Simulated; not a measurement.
# Simulated STM of Rh(110)-(3x1)-Li, top site

Aim: Tersoff-Hamann images and vacuum spectra of Rh(110)-(3x1)-Li, top site.

Calculated with an electronic-structure code; plane-wave DFT, LDA, built-in PAW, in the first sound run; inputs show where later runs differ.

**1. The structure**

The cell holds 16 atoms: 15 Rh and 1 Li. Its edges and angles: a = 3.800 Å, b = 8.061 Å, c = 25.127 Å, α = 90.0°, β = 90.0°, γ = 90.0°. Vacuum lies along c.

**2. Relaxation**

The structure is relaxed first, because levels and dipoles at a surface follow the positions of the outer atoms.

Contents of input.yaml:

```yaml
crystal:
  lattice:
    - [3.8, 0.0, 0.0]
    - [0.0, 8.0610173055, 0.0]
    - [0.0, 0.0, 25.1274820744]
  atoms:
    - { symbol: Rh, position: [0.0, 0.0, 0.3382750398] }
    - { symbol: Rh, position: [0.0, 0.33333333, 0.3382750398] }
    - { symbol: Rh, position: [0.0, 0.66666667, 0.3382750398] }
    - { symbol: Rh, position: [0.5, 0.16666667, 0.3917425095] }
    - { symbol: Rh, position: [0.5, 0.5, 0.3917425095] }
    - { symbol: Rh, position: [0.5, 0.83333333, 0.3917425095] }
    - { symbol: Rh, position: [0.0, 0.0, 0.4452099791] }
    - { symbol: Rh, position: [0.0, 0.33333333, 0.4452099791] }
    - { symbol: Rh, position: [0.0, 0.66666667, 0.4452099791] }
    - { symbol: Rh, position: [0.5, 0.16666667, 0.4986774487] }
    - { symbol: Rh, position: [0.5, 0.5, 0.4986774487] }
    - { symbol: Rh, position: [0.5, 0.83333333, 0.4986774487] }
    - { symbol: Rh, position: [0.0, 0.0, 0.5521449183] }
    - { symbol: Rh, position: [0.0, 0.33333333, 0.5521449183] }
    - { symbol: Rh, position: [0.0, 0.66666667, 0.5521449183] }
    - { symbol: Li, position: [0.0, 0.0, 0.6617249602] }
kpoints:
  mp_grid: { grid: [7, 4, 1] }
hamiltonian:
  xc: lda
scf:
  occupations: { method: fermi_dirac, width: 0.1 }
  convergence: { dr2_threshold: 1.0e-08 }
efield:
  axis: 3
  dipole_correction: true
  ramp_position: 0.97
  ramp_width: 0.06
relax:
  f_tol: 0.015
  max_steps: 90
  constraints: [{ sites: [0, 1, 2, 3, 4, 5] }]
output:
  write_potential: true
  write_density: true
  volumetric_format: npy
```

Launch:

```bash
dft run input.yaml --threads 4 --pin off --max-ram 6144MiB --backend cpu --events-out ev --progress --plain --runs-dir out
```

Numbers of over 12 decimals in the logs are rounded to 6 here.

Output:

```text
Engine: dft, aarch64-unknown-linux-gnu
Pseudopotentials: kind: paw
Pseudopotential: Rh, paw, valence charge 17, recommended cutoff 420 eV (normal), Rh.paw
Pseudopotential: Li, paw, valence charge 3, recommended cutoff 420 eV (normal), Li.paw
Functional definition: SPW92
  exchange = slater_x
  correlation = pw_c
Crystal: 16 atoms, lattice volume = 769.702 Å³
Basis set: ecut = 420 eV, 15081 PW (Γ)
Bands: 155, of which v1, the nominal top of the filled ones, is band 129 counted from 1 (128 counted from 0)
Symmetry: 4 space group operations
Space group: Pmm2 (ITA 25), of the structure as read, at distance tolerance 9.2e-5 Å
k-points: 12 of 28
Non-local potential: Rh, projectors of the file, l = 0: 3, l = 1: 2, l = 2: 2, l = 3: 1
Non-local potential: Li, projectors of the file, l = 0: 3, l = 1: 2, l = 2: 1
PAW form: soft (Blöchl's): semilocal exchange-correlation on the pseudo side does not see the compensation charge
PAW frozen core: Rh, regenerated for the run's functional, and the local potential with it (the file was generated under x = pbe(κ = 0.804, μ = 0.219515), c = pbe(β = 0.066725))
PAW one-centre angular grid: Rh, 590 points (default); XC on 64 Gauss nodes
PAW one-centre angular grid: Li, 110 points (default); XC on 64 Gauss nodes
Initial density: superposition of atomic densities (neutral atoms: chi_scale 0, normalization atom), corrected by the library's trained network
Initial wavefunctions: pseudopotential atomic-orbital guess
Functional: x = slater, c = lda
SCF iter   1: F=—  HF=-94369.222620 eV  |F-HF|=—  |Δ(HF+E_count)|=         —  Δρ=1.06e-2  dr2=3.95e0  ethr=1.77e-3  p=0.438 e·Å  D=1.03e-1 V/Å  ΔV_dip=-2.59 eV  dr2_dipole=1.41e0  V_vac-E_F(+/−)=2.08/4.67 eV  ⟨swp⟩=7.7  Hψ=7800  notcnv=0  defer=8
efield: sawtooth ramp at fractional position 0.9700 (set: `efield.ramp_position`, or a place that a band, a saddle search or an elastic batch's reference lends), width 0.0600; the density the first Hamiltonian is built on has a dipole p = 0.438 e·Å; the dipole correction subtracts the counter field D = 1.03e-1 V/Å, which shifts the + side's vacuum level by -2.59 eV against the − side's; the planar-averaged density in the ramp window peaks in size at 2.2e-5 e/Å³
preconditioner: auto → LDOS  [metal: Δε(μ)=0.002 eV  Ē_g=4.456 eV  σ=0.100 eV  W_gap=0.00  n_scr=152 (ndim 8)  ℏωp=15.6 eV  f_vac=0.637  D(μ)=29.57/eV (n_scr^D=252)  β→1.0]
SCF iter   2: F=—  HF=-94369.063771 eV  |F-HF|=—  |Δ(HF+E_count)|=   1.59e-1  Δρ=5.33e-3  dr2=1.50e-1  ethr=1.53e-3  p=0.419 e·Å  D=9.85e-2 V/Å  ΔV_dip=-2.47 eV  dr2_dipole=4.18e-3  V_vac-E_F(+/−)=2.53/5.01 eV  ⟨swp⟩=2.1  Hψ=2283  notcnv=0  defer=23
SCF iter   3: F=—  HF=-94369.047393 eV  |F-HF|=—  |Δ(HF+E_count)|=   1.64e-2  Δρ=2.69e-3  dr2=4.45e-2  ethr=5.80e-5  p=0.409 e·Å  D=9.61e-2 V/Å  ΔV_dip=-2.42 eV  dr2_dipole=2.48e-3  V_vac-E_F(+/−)=2.58/5.00 eV  ⟨swp⟩=3.0  Hψ=4316  notcnv=0  defer=23
SCF iter   4: F=—  HF=-94369.039271 eV  |F-HF|=—  |Δ(HF+E_count)|=   8.12e-3  Δρ=8.47e-4  dr2=6.22e-3  ethr=1.73e-5  p=0.410 e·Å  D=9.64e-2 V/Å  ΔV_dip=-2.42 eV  dr2_dipole=4.81e-4  V_vac-E_F(+/−)=2.60/5.02 eV  ⟨swp⟩=2.2  Hψ=2757  notcnv=0  defer=23
SCF iter   5: F=—  HF=-94369.038584 eV  |F-HF|=—  |Δ(HF+E_count)|=   6.87e-4  Δρ=1.80e-4  dr2=4.84e-4  ethr=2.41e-6  p=0.411 e·Å  D=9.66e-2 V/Å  ΔV_dip=-2.43 eV  dr2_dipole=3.64e-5  V_vac-E_F(+/−)=2.61/5.04 eV  ⟨swp⟩=2.1  Hψ=2666  notcnv=0  defer=23
SCF iter   6: F=—  HF=-94369.038589 eV  |F-HF|=—  |Δ(HF+E_count)|=   5.20e-6  Δρ=8.28e-5  dr2=9.76e-5  ethr=1.88e-7  p=0.411 e·Å  D=9.65e-2 V/Å  ΔV_dip=-2.43 eV  dr2_dipole=1.24e-6  V_vac-E_F(+/−)=2.62/5.04 eV  ⟨swp⟩=2.2  Hψ=2928  notcnv=0  defer=23
SCF iter   7: F=—  HF=-94369.038577 eV  |F-HF|=—  |Δ(HF+E_count)|=   1.23e-5  Δρ=3.11e-5  dr2=1.50e-5  ethr=3.78e-8  p=0.410 e·Å  D=9.65e-2 V/Å  ΔV_dip=-2.42 eV  dr2_dipole=1.05e-6  V_vac-E_F(+/−)=2.63/5.05 eV  ⟨swp⟩=2.1  Hψ=2506  notcnv=0  defer=23
SCF iter   8: F=—  HF=-94369.038117 eV  |F-HF|=—  |Δ(HF+E_count)|=   4.60e-4  Δρ=1.07e-5  dr2=1.55e-6  ethr=5.83e-9  p=0.410 e·Å  D=9.65e-2 V/Å  ΔV_dip=-2.42 eV  dr2_dipole=8.90e-10  V_vac-E_F(+/−)=2.63/5.05 eV  ⟨swp⟩=2.2  Hψ=2906  notcnv=0  defer=23
SCF iter   9: F=—  HF=-94369.038118 eV  |F-HF|=—  |Δ(HF+E_count)|=   1.15e-6  Δρ=3.24e-6  dr2=1.38e-7  ethr=5.99e-10  p=0.410 e·Å  D=9.65e-2 V/Å  ΔV_dip=-2.42 eV  dr2_dipole=7.43e-10  V_vac-E_F(+/−)=2.63/5.05 eV  ⟨swp⟩=2.2  Hψ=2778  notcnv=0  defer=23
SCF iter  10: F=—  HF=-94369.038118 eV  |F-HF|=—  |Δ(HF+E_count)|=   1.42e-7  Δρ=1.70e-6  dr2=5.40e-8  ethr=5.34e-11  p=0.410 e·Å  D=9.64e-2 V/Å  ΔV_dip=-2.42 eV  dr2_dipole=3.03e-9  V_vac-E_F(+/−)=2.63/5.05 eV  ⟨swp⟩=2.2  Hψ=2990  notcnv=0  defer=23
SCF iter  11: F=-94369.038118 eV  HF=-94369.038118 eV  |F-HF|=1.40e-9  |Δ(HF+E_count)|=   2.90e-8  Δρ=6.38e-7  dr2=9.12e-9  ethr=3.88e-12  p=0.410 e·Å  D=9.64e-2 V/Å  ΔV_dip=-2.42 eV  dr2_dipole=1.65e-11  V_vac-E_F(+/−)=2.63/5.05 eV  ⟨swp⟩=8.0  Hψ=13225  notcnv=0
SCF 1 converged in 11 iterations: F = -94369.038118 eV  dr2 = 9.12e-9
  greatest PAW one-centre occupation: 1.000 electrons in one spin orbital (limit 2), on the Rh atom at site 8 (counted from 0), in its partial waves of l = 0
relax step   1: F+E_penalty+E_count = -94369.03811801 eV  Δ(F+E_penalty+E_count) = +0.000e0 eV  max|allowed force component| = 1.505e0 eV/Å  Δτ_max = 0.0000 Å  (11 SCF iters, accepted)
Initial density: handed on by an earlier stage of this run
Initial wavefunctions: those handed on with the density
iter 1 solved again at ethr=2.73e-3 eV; its pass at ethr=3.10e-3 eV (dr2=7.05e0 eV) is discarded
SCF iter   1: F=—  HF=-94369.791500 eV  |F-HF|=—  |Δ(HF+E_count)|=         —  Δρ=1.47e-2  dr2=6.76e0  ethr=2.73e-3  p=0.410 e·Å  D=9.64e-2 V/Å  ΔV_dip=-2.42 eV  dr2_dipole=1.59e0  V_vac-E_F(+/−)=2.60/5.02 eV  ⟨swp⟩=1.0  Hψ=6659  notcnv=0  defer=35
efield: sawtooth ramp at fractional position 0.9700 (set: `efield.ramp_position`, or a place that a band, a saddle search or an elastic batch's reference lends), width 0.0600; the density the first Hamiltonian is built on has a dipole p = 0.410 e·Å; the dipole correction subtracts the counter field D = 9.64e-2 V/Å, which shifts the + side's vacuum level by -2.42 eV against the − side's; the planar-averaged density in the ramp window peaks in size at 9.3e-6 e/Å³
preconditioner: auto → LDOS  [metal: Δε(μ)=0.004 eV  Ē_g=4.697 eV  σ=0.100 eV  W_gap=0.01  n_scr=152 (ndim 8)  ℏωp=15.6 eV  f_vac=0.640  D(μ)=29.86/eV (n_scr^D=252)  β→1.0]
[...]
relax step   6: F+E_penalty+E_count = -94370.01537855 eV  Δ(F+E_penalty+E_count) = -4.985e-3 eV  max|allowed force component| = 6.000e-2 eV/Å  Δτ_max = 0.0150 Å  (9 SCF iters, accepted)
[...]
relax step   7: F+E_penalty+E_count = -94370.01571561 eV  Δ(F+E_penalty+E_count) = -3.371e-4 eV  max|allowed force component| = 3.127e-2 eV/Å  Δτ_max = 0.0116 Å  (8 SCF iters, accepted)
SCF iter   1: F=—  HF=-94370.016337 eV  |F-HF|=—  |Δ(HF+E_count)|=         —  Δρ=1.59e-4  dr2=1.12e-4  ethr=1.83e-6  p=0.404 e·Å  D=9.51e-2 V/Å  ΔV_dip=-2.39 eV  dr2_dipole=2.19e-7  V_vac-E_F(+/−)=2.52/4.91 eV  ⟨swp⟩=2.1  Hψ=3095  notcnv=0  defer=42
efield: sawtooth ramp at fractional position 0.9700 (set: `efield.ramp_position`, or a place that a band, a saddle search or an elastic batch's reference lends), width 0.0600; the density the first Hamiltonian is built on has a dipole p = 0.404 e·Å; the dipole correction subtracts the counter field D = 9.51e-2 V/Å, which shifts the + side's vacuum level by -2.39 eV against the − side's; the planar-averaged density in the ramp window peaks in size at 5.6e-6 e/Å³
preconditioner: auto → LDOS  [metal: Δε(μ)=0.003 eV  Ē_g=4.820 eV  σ=0.100 eV  W_gap=0.01  n_scr=152 (ndim 8)  ℏωp=15.6 eV  f_vac=0.651  D(μ)=28.31/eV (n_scr^D=236)  β→1.0]
SCF iter   2: F=—  HF=-94370.016299 eV  |F-HF|=—  |Δ(HF+E_count)|=   3.78e-5  Δρ=7.28e-5  dr2=2.34e-5  ethr=4.35e-8  p=0.404 e·Å  D=9.51e-2 V/Å  ΔV_dip=-2.39 eV  dr2_dipole=5.02e-8  V_vac-E_F(+/−)=2.52/4.91 eV  ⟨swp⟩=2.4  Hψ=3458  notcnv=0  defer=42
SCF iter   3: F=—  HF=-94370.016308 eV  |F-HF|=—  |Δ(HF+E_count)|=   9.53e-6  Δρ=2.40e-5  dr2=4.41e-6  ethr=9.07e-9  p=0.404 e·Å  D=9.51e-2 V/Å  ΔV_dip=-2.39 eV  dr2_dipole=1.28e-9  V_vac-E_F(+/−)=2.52/4.91 eV  ⟨swp⟩=2.7  Hψ=3321  notcnv=0  defer=42
SCF iter   4: F=—  HF=-94370.015853 eV  |F-HF|=—  |Δ(HF+E_count)|=   4.55e-4  Δρ=7.17e-6  dr2=4.10e-7  ethr=1.71e-9  p=0.404 e·Å  D=9.51e-2 V/Å  ΔV_dip=-2.39 eV  dr2_dipole=1.07e-9  V_vac-E_F(+/−)=2.52/4.91 eV  ⟨swp⟩=3.2  Hψ=3440  notcnv=0  defer=42
SCF iter   5: F=—  HF=-94370.015853 eV  |F-HF|=—  |Δ(HF+E_count)|=   3.49e-7  Δρ=2.20e-6  dr2=8.46e-8  ethr=1.59e-10  p=0.404 e·Å  D=9.51e-2 V/Å  ΔV_dip=-2.39 eV  dr2_dipole=2.43e-11  V_vac-E_F(+/−)=2.52/4.91 eV  ⟨swp⟩=2.2  Hψ=3055  notcnv=0  defer=42
SCF iter   6: F=—  HF=-94370.015854 eV  |F-HF|=—  |Δ(HF+E_count)|=   2.66e-7  Δρ=9.07e-7  dr2=1.09e-8  ethr=3.28e-11  p=0.404 e·Å  D=9.51e-2 V/Å  ΔV_dip=-2.39 eV  dr2_dipole=7.11e-11  V_vac-E_F(+/−)=2.52/4.91 eV  ⟨swp⟩=1.9  Hψ=2380  notcnv=0  defer=42
SCF iter   7: F=-94370.015854 eV  HF=-94370.015854 eV  |F-HF|=7.42e-10  |Δ(HF+E_count)|=   2.99e-8  Δρ=2.85e-7  dr2=9.85e-10  ethr=3.88e-12  p=0.404 e·Å  D=9.51e-2 V/Å  ΔV_dip=-2.39 eV  dr2_dipole=1.47e-11  V_vac-E_F(+/−)=2.52/4.91 eV  ⟨swp⟩=8.6  Hψ=11763  notcnv=0
SCF 8 converged in 7 iterations: F = -94370.015854 eV  dr2 = 9.85e-10
relax step   8: F+E_penalty+E_count = -94370.01585371 eV  Δ(F+E_penalty+E_count) = -1.381e-4 eV  max|allowed force component| = 3.226e-3 eV/Å  Δτ_max = 0.0027 Å  (7 SCF iters, accepted)
NSCF: frozen V_eff on 12 k-points
the band table was solved once a step of the walk had ended and its energy, with any forces and stress, was formed, with the checks that follow a solve (8172 applications of the Hamiltonian). They found nothing against the state; the energy, forces and stress were not computed again (output.eigenvalues in the input reference)
WARN: The output density's exchange-correlation potential varies sharply where the density is thin. Do not read a vacuum level from v_tot or v_xc, or from such a field of the output density. On a cell that repeats whose density bears no net charge and no dipole along the vacuum's axis use v_es (v_loc + v_h of the components); under efield.dipole_correction with no amplitude use v_es + v_field, which holds any externa [...]
SCF converged after 7 iterations
Free energy (F): -94370.015854 eV
Harris-Foulkes:  -94370.015854 eV  (|F-HF|=7.42e-10)
Internal energy: -94369.100078 eV  (E = F + TS)
E sigma→0 (E₀):  -94369.557966 eV
Entropy (-TS):   -0.915776 eV (-57.236 meV/atom)
Fermi energy:    3.312690 eV
Dipole field:    D = 0.095064 V/Å  (p = 0.404368 e·Å, saw-weighted, corrected)
Work function:   Φ+ = 2.5249 eV   Φ− = 4.9136 eV
Levels:          The Fermi level and band energies are counted from a zero that moves with the ramp; work functions are not
--- Per-component energies (eV) ---
  E_band       = -6151.786204
  E_kinetic    = 8614.352282
  E_local      = -472108.427643  (includes V_loc(G=0)·N_el)
  E_nonlocal   = 5390.732075
  E_hartree    = 230108.361754
  E_xc         = -3304.666164
  E_vxc        = -4166.379062  (∫ρ·V_xc dr)
  E_paw        = -51983.280521  (= ΣΔE_a)
  E_vpaw       = -4133.292184  (= ΣTr[D̂ρ^β])
  E_aug_tail   = 0.011410  (compensation charges beyond the density's cutoff)
  E_efield     = 0.019220  (sawtooth field / dipole correction)
  E_vefield    = 34.491959  (∫n·V_field dr)
  E_ewald      = 188904.460276
  E_core_change = 9.337233  (= ΣΔE_core)
  E_smearing   = -0.915776  (= −TS)
  E_closure    = 0.000000  (closes the sum)
  Σ components = -94370.015854   (vs F -94370.015854, Δ=0.00e0)
--- Forces (eV/Å), atoms counted from 1 ---
  atom   1  Rh     0.00000000     0.00000000     0.90376524
  atom   2  Rh     0.00000000     0.00980078     1.15828796
  atom   3  Rh     0.00000000    -0.00980078     1.15828796
  atom   4  Rh     0.00000000     0.09035249    -1.07930671
  atom   5  Rh     0.00000000    -0.00000000    -1.06290128
  atom   6  Rh     0.00000000    -0.09035249    -1.07930671
  atom   7  Rh     0.00000000    -0.00000000    -0.00322576
  atom   8  Rh     0.00000000    -0.00213354     0.00147183
  atom   9  Rh     0.00000000     0.00213354     0.00147183
  atom  10  Rh     0.00000000    -0.00109772    -0.00094847
  atom  11  Rh     0.00000000     0.00000000     0.00207221
  atom  12  Rh     0.00000000     0.00109772    -0.00094847
  atom  13  Rh     0.00000000     0.00000000     0.00227955
  atom  14  Rh     0.00000000     0.00088625    -0.00022386
  atom  15  Rh     0.00000000    -0.00088625    -0.00022386
  atom  16  Li     0.00000000    -0.00000000    -0.00076096
  max |Σ_I F_I| component: 2.10e-4 eV/Å
--- Band table (eV; the first three rows and the last of 12) ---
  k-point 0: bands = [... 125 lower, 3.0281, 3.2019, 3.2559, 3.2639, 3.3039, 3.5976, 3.6093, 3.6115, ... 22 higher]
  k-point 1: bands = [... 125 lower, 3.1554, 3.1825, 3.2279, 3.2696, 3.3038, 3.3856, 3.4868, 3.5929, ... 22 higher]
  k-point 2: bands = [... 125 lower, 3.1194, 3.1457, 3.2551, 3.2569, 3.3144, 3.3999, 3.4004, 3.5717, ... 22 higher]
  k-point 11: bands = [... 125 lower, 2.9320, 2.9962, 3.3078, 3.3110, 3.3479, 3.4440, 3.6514, 3.6834, ... 22 higher]
--- Relaxed structure (8 steps of the walk, 8 accepted, 0 SCFs on fresh bases) ---
  F+E_penalty+E_count = -94370.01585371 eV   max|allowed force component| = 3.226e-3 eV/Å
  atoms:
    - { symbol: Rh, position: [0.0, 0.0, 0.338275] }
    - { symbol: Rh, position: [0.0, 0.333333, 0.338275] }
    - { symbol: Rh, position: [0.0, 0.666667, 0.338275] }
    - { symbol: Rh, position: [0.500000, 0.166667, 0.391743] }
    - { symbol: Rh, position: [0.500000, 0.500000, 0.391743] }
    - { symbol: Rh, position: [0.500000, 0.833333, 0.391743] }
    - { symbol: Rh, position: [0.0, -1.1855085377498825e-18, 0.438359] }
    - { symbol: Rh, position: [0, 0.333894, 0.440198] }
    - { symbol: Rh, position: [0, 0.666106, 0.440198] }
    - { symbol: Rh, position: [0.500000, 0.167861, 0.497819] }
    - { symbol: Rh, position: [0.500000, 0.500000, 0.498722] }
    - { symbol: Rh, position: [0.500000, 0.832139, 0.497819] }
    - { symbol: Rh, position: [0.0, -2.0617890894090598e-18, 0.540230] }
    - { symbol: Rh, position: [0, 0.331265, 0.542566] }
    - { symbol: Rh, position: [0, 0.668735, 0.542566] }
    - { symbol: Li, position: [0.0, -5.3997307265077106e-18, 0.630519] }
```

Elapsed: 7.3 min, on 4 threads of Arm Neoverse V1, shared host; peak memory 2.7 GiB; 28 min of CPU time.

Relaxation path:

```csv
step,energy less that of the first step (eV),largest force component (eV/Å)
1,0.0000,1.5053
2,-0.5767,0.8152
3,-0.7982,0.6847
4,-0.9260,0.3473
5,-0.9723,0.1959
6,-0.9773,0.0600
7,-0.9776,0.0313
8,-0.9777,0.0032
```

The run keeps the 4 symmetry operations that it works with, so distortions that break them were not tested.

The atoms that moved most (Å):

```csv
atom,dx,dy,dz,length
Li16,0.000,0.000,-0.784,0.784
Rh13,0.000,0.000,-0.299,0.299
Rh14,0.000,-0.017,-0.241,0.241
Rh15,0.000,0.017,-0.241,0.241
Rh7,0.000,0.000,-0.172,0.172
Rh9,0.000,-0.005,-0.126,0.126
Rh8,0.000,0.005,-0.126,0.126
Rh12,0.000,-0.010,-0.022,0.024
```

Numbers from this step:

| Item | Value |
| --- | --- |
| energy at zero smearing | -94369.5580 eV |
| work function, upper face | 2.525 eV |
| work function, lower face | 4.914 eV |
| dipole along the normal | 0.4044 e·Å |
| step between the vacuum levels | -2.389 eV |

The relaxation took 8 steps and lowered the energy by 0.98 eV; the largest force on the free atoms ends at 0.0032 eV/Å.

The work function of the upper face is 2.52 eV.

(Part 1 of 3 ends here.)

[Logs are printed without paths, hosts, clocks, repeated set-up lines and the standing remarks that a program may print on its own settings, such as how far it seeks lower states.]

[Hosts, paths, dates, database ids (printed as entryN), source tags and the programs' standing remarks are cut or masked in the printed files.]
